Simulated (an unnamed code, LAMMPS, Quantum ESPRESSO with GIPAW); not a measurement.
# NMR parameters of a model of aluminate glass, Al6Sr5O14, part 3 of 3

LAMMPS, the unnamed code and Quantum ESPRESSO with GIPAW; PBE.

So far. Step 3 (Electric field gradients): The largest coupling is 92.2 MHz, on Sr11 (Sr[5]).

## 6. NMR parameters atom by atom

To read the numbers as a spectroscopist would, each atom is sorted by its first and second neighbours.

Shifts follow from reference lines fitted to measured solids with this functional and these files. 27Al: δ = (560.1 − σ) / 0.902, zero at aqueous Al3+, fitted to 7 measured sites in Al2O3, Al2PO4(OH)3, Al2SiO5, AlOOH, AlPO4 and Na2Al2B2O7, with a scatter of 4.0 ppm (standard error over the points kept). Those crystals were relaxed in atoms and cell by the unnamed code on the PAW set used for this model (soft_1). The σ that goes into the line is σ_iso plus the shape term of a spherical sample, 7.7 ppm here. Of the shifts, all of 27Al (fitted from 12.6 to 70.3 ppm) lie beyond the fitted range, where the error can exceed the scatter.

The shieldings hold no macroscopic shape term. Neighbours count within bond cut-offs, each next neighbour once, also across a shared edge; Qn counts bridges to any network cation, and angles are those at anions between two network cations; modifiers count anions within a fixed reach (Li 2.6, Na and Ca 3.0, Sr 3.2, Ba 3.4, K 3.45 Å to O), and bonds to H stay out of an anion's mean; (×n) marks like atoms. Qn is a tetrahedron with n bridging anions; a number in brackets is a coordination number. C_Q is for 27Al, 17O and 87Sr.

```
atom       surroundings                             further  mean bond (Å)  bridge angle (°)  σ_iso (ppm)  span (ppm)  δ_iso (ppm)  C_Q (MHz)   η_Q
 Al1              Al[4]  next 4 Al (an anion bridges three)          1.816               118        474.4        81.1         86.4      10.39  0.94
 Al2              Al[4]                           next 3 Al          1.787               125        477.0        26.8         83.5      -3.79  0.40
 Al3              Al[4]                           next 3 Al          1.774               120        469.2        23.0         92.2      -3.84  0.74
 Al4              Al[4]                           next 4 Al          1.801               120        476.3        27.2         84.3       4.82  0.54
 Al5              Al[4]  next 3 Al (an anion bridges three)          1.815               123        477.2        71.2         83.4      10.88  0.78
 Al6              Al[4]  next 5 Al (an anion bridges three)          1.770               127        474.5        29.4         86.4      -4.68  0.96
 Sr7              Sr[6]                                   -          2.599                 -         2734         194            -       58.7  0.52
 Sr8              Sr[7]                                   -          2.634                 -         2738         198            -       60.2  0.68
 Sr9              Sr[6]                                   -          2.619                 -         2737         271            -       81.9  0.66
Sr10              Sr[5]                                   -          2.656                 -         2949         148            -      -49.9  0.51
Sr11              Sr[5]                                   -          2.488                 -         2702         407            -      -92.2  0.54
 O12  non-bridging Al-O                           near 4 Sr          1.780                 -         33.8       101.2            -      -2.48  0.65
 O13   bridging Al-O-Al                           near 1 Sr          1.737               145        171.1        40.8            -      -2.35  0.62
 O14   bridging Al-O-Al                           near 1 Sr          1.805               119        152.3        88.9            -      -2.75  0.32
 O15    O on 3 (AlAlAl)                           near 1 Sr          1.869                 -        177.7        31.2            -       3.36  0.29
 O16   bridging Al-O-Al                           near 1 Sr          1.785               123        133.2       124.6            -      -2.82  0.36
 O17   bridging Al-O-Al                           near 2 Sr          1.762               116        128.2        65.6            -       1.55  0.55
 O18  non-bridging Al-O                           near 3 Sr          1.762                 -         47.2        82.2            -      -1.89  0.97
 O19  non-bridging Al-O                           near 3 Sr          1.787                 -         37.6       116.4            -      -2.02  0.29
 O20  non-bridging Al-O                           near 3 Sr          1.746                 -         32.0       116.0            -      -1.36  0.16
 O21   bridging Al-O-Al                           near 2 Sr          1.791               124        165.3        50.2            -      -2.32  0.94
 O22   bridging Al-O-Al                           near 1 Sr          1.794               119        192.3        25.6            -      -2.16  0.38
 O23  non-bridging Al-O                           near 3 Sr          1.787                 -        -22.8       127.7            -      -2.24  0.23
 O24   bridging Al-O-Al                           near 2 Sr          1.816               112        165.1        56.4            -      -2.26  0.91
 O25   bridging Al-O-Al                           near 2 Sr          1.803               120        160.0        36.6            -      -2.17  0.69
```

Gathered by surroundings (P_Q = |C_Q| (1 + η²/3)^½):

```
nucleus       surroundings  atoms  scale  mean (ppm)     range (ppm)  mean P_Q (MHz)
   27Al              Al[4]      6  δ_iso        86.0    83.4 to 92.2            7.04
    17O  non-bridging Al-O      5  σ_iso        25.6   -22.8 to 47.2            2.10
    17O   bridging Al-O-Al      8  σ_iso       158.4  128.2 to 192.3            2.44
    17O    O on 3 (AlAlAl)      1  σ_iso       177.7               -            3.40
   87Sr              Sr[6]      2  σ_iso        2735    2734 to 2737           74.48
   87Sr              Sr[7]      1  σ_iso        2738               -           64.72
   87Sr              Sr[5]      2  σ_iso        2825    2702 to 2949           74.25
```

Simulated spectrum: 27Al fast MAS, 9.4 T (104.4 MHz), central transition to second order, lines broadened by 6 ppm; rigid lattice, with dipolar and J couplings and satellite transitions left out.

δ (ppm), intensity and a bar:
```
    123.5       0.00 
    116.3       0.00 
    109.1       0.00 
    101.9       0.01 
     94.7       0.05 #
     87.6       0.33 ##########
     80.4       0.94 ############################
     74.4       1.00 ##############################
     73.2       1.00 ##############################
     66.0       0.58 #################
     58.8       0.24 #######
     51.6       0.12 ####
     44.4       0.07 ##
     37.2       0.07 ##
     30.1       0.08 ##
     22.9       0.09 ###
     15.7       0.11 ###
      8.5       0.14 ####
      4.9       0.15 ####
      1.3       0.15 ####
     -5.9       0.13 ####
    -13.1       0.10 ###
    -20.3       0.05 ##
    -27.4       0.05 #
    -34.6       0.04 #
    -41.8       0.04 #
    -49.0       0.03 #
    -56.2       0.03 #
    -63.4       0.03 #
    -70.6       0.03 #
    -77.8       0.02 #
    -85.0       0.01 
    -92.1       0.01 
    -99.3       0.00 
   -106.5       0.00 
   -113.7       0.00 
   -120.9       0.00 
   -127.5       0.00
```

Well-separated maxima, weaker and overlapping ones left out (ppm: height): 74.4: 1.00, 4.9: 0.15.

## 7. Results

```yaml
non_bridging_anions_per_network_cation: 0.83
27al_al_with_4_neighbours: 6 atoms, mean δ_iso 86.0 ppm, mean P_Q 7.04 MHz
17o_non_bridging_al_o: 5 atoms, mean σ_iso 25.6 ppm, mean P_Q 2.10 MHz
17o_bridging_al_o_al: 8 atoms, mean σ_iso 158.4 ppm, mean P_Q 2.44 MHz
17o_o_on_3_alalal: 1 atom, mean σ_iso 177.7 ppm, mean P_Q 3.40 MHz
87sr_sr_with_6_neighbours: 2 atoms, mean σ_iso 2735 ppm, mean P_Q 74.48 MHz
87sr_sr_with_7_neighbours: 1 atom, mean σ_iso 2738 ppm, mean P_Q 64.72 MHz
87sr_sr_with_5_neighbours: 2 atoms, mean σ_iso 2825 ppm, mean P_Q 74.25 MHz
```

**Reading.** The 25 atoms fall into 7 classes of surroundings; 27Al covers δ_iso 83.4 to 92.2 ppm over Al[4]. Non-bridging oxygens have smaller couplings than bridging ones (mean P_Q 2.1 against 2.4 MHz). The 87Sr classes overlap, and bond length explains only part of their spread (correlation with the shift (read from the shieldings) -0.61 over 5 atoms). The cell grew by 3.4 % in volume. Not shown: 1 further run without a result: gipaw.x (mixing far too strong) reached its time limit. A cell this small, quenched at 50 K/ps, samples local units but gives no reliable shares of them. Strain and the lack of motion tend to raise the couplings of tetrahedral and modifier sites above measured ones. Non-bridging oxygen on aluminium is rare in real glasses unless modifiers are in large excess, and a fast quench makes more of it. In tests on four oxide crystals this set-up gave field gradients 4 to 9 % above those of a second PAW code at oxygen, and 6 % below at Al in corundum. Semilocal functionals place the empty d states of Sr too low, which deshields neighbouring O and F too much. The k mesh (2×2×2, shifted) is coarse and was not converged for this cell.

[Banner, clock, file and message-heading lines were taken out of the pw.x and gipaw.x logs.]

[Logs are printed without paths, hosts, clocks, repeated set-up lines and the standing remarks that a program may print on its own settings, such as how far it seeks lower states.]

[Hosts, paths, dates, database ids (printed as entryN), source tags and the programs' standing remarks are cut or masked in the printed files.]

[Where a shifted k mesh is named, it is that of the shielding runs; field gradients and relaxations by the unnamed code can have run on the unshifted mesh.]

[This study's Quantum ESPRESSO runs used a patched development version (8.0dev).]
